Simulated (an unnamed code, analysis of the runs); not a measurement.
## (CH2)3 chain with isocyanide ends, between Au electrodes: current against bias, fitted and tested on a withheld row

System: (CH2)3 chain with isocyanide ends, between Au electrodes, 74 Au, 5 C, 2 N and 6 H in the cell. Electrodes: Au; the apex atoms were set 10.123 Å apart; the free molecule is [C-]#[N+]CCC[N+]#[C-]. Cell as run: a = 8.825, b = 8.825, c = 31.403 Å, angles 90.0, 90.0, 60.0°, 87 atoms. From the study “A homologous series of junctions, from (CH2)3 chain with isocyanide ends, between Au (111) faces with adatoms”.

Method: DFT PBE, plane waves, PAW; relaxation of a junction, electrodes held but for their tips; Landauer integrals over the computed T(E), interpolated linearly between its energies (unnamed code). The program's warnings: xc potential rough in thin density. Semilocal functionals put a molecule's frontier levels too near the Fermi level, so conductances off resonance usually come out too high. The mesh of 4 × 4 points across the current is coarse: where the lead's channel count steps, T(E) can show bumps that belong to the mesh. Spin-orbit coupling is left out, which matters for the bands of heavy atoms.

Current from the zero-bias T(E). The two levels move by half the bias each and T(E) is held rigid.

Computed values, one withheld:

```csv
bias (V),current (μA)
0,0.00000
0.1,0.00618
0.2,0.01251
0.3,0.01917
0.4,0.02655
0.5,?
0.6,0.04510
0.7,0.05488
0.8,0.06477
```

**Question.** Fit the rows given and predict the current at bias = 0.5 V.

**Law.** With a transmission fixed at zero bias and a window split evenly, the current is odd in the bias: the first term is the conductance and the next ones follow the change of the transmission across the window. In symbols, I = c1 V + c3 V³ + c5 V⁵, with current in μA.

**Fit.** Least squares on 7 rows gives c1 = 0.0591572, c3 = 0.0560892 and c5 = -0.0343218.

```
bias (V)  computed       fit  computed − fit
     0.1   0.00618  0.005971        0.000209
     0.2   0.01251  0.012269        0.000241
     0.3   0.01917  0.019178       -0.000008
     0.4   0.02655  0.026901       -0.000351
     0.6   0.04510  0.044941        0.000159
     0.7   0.05488  0.054880        0.000000
     0.8   0.06477  0.064797       -0.000027
```

In this fit the linear term is a conductance of 7.6e-4 G₀ (G₀ = 77.48 μS).

**Prediction.** At bias = 0.5 V the law predicts 0.035517 μA. The computed value is 0.03528 μA, 0.000237 below the prediction (0.7 % of it). The row lies between fitted rows, so this is an interpolation. The miss is 1.3 times the rms residual of the fit, 0.000189.

Cost of the run (unnamed code, SCF, transmission and DOS, PBE, H6Au74C5N2, 87 atoms, k-mesh 4×4×1, cutoff 420 eV): 5.5 min of wall time on 1 × NVIDIA GB200 (shared by up to 2 runs) with 16 threads of Arm Neoverse V2, shared host.

[Logs are printed without paths, hosts, clocks, repeated set-up lines and the standing remarks that a program may print on its own settings, such as how far it seeks lower states.]

[Hosts, paths, dates, database ids (printed as entryN), source tags and the programs' standing remarks are cut or masked in the printed files.]
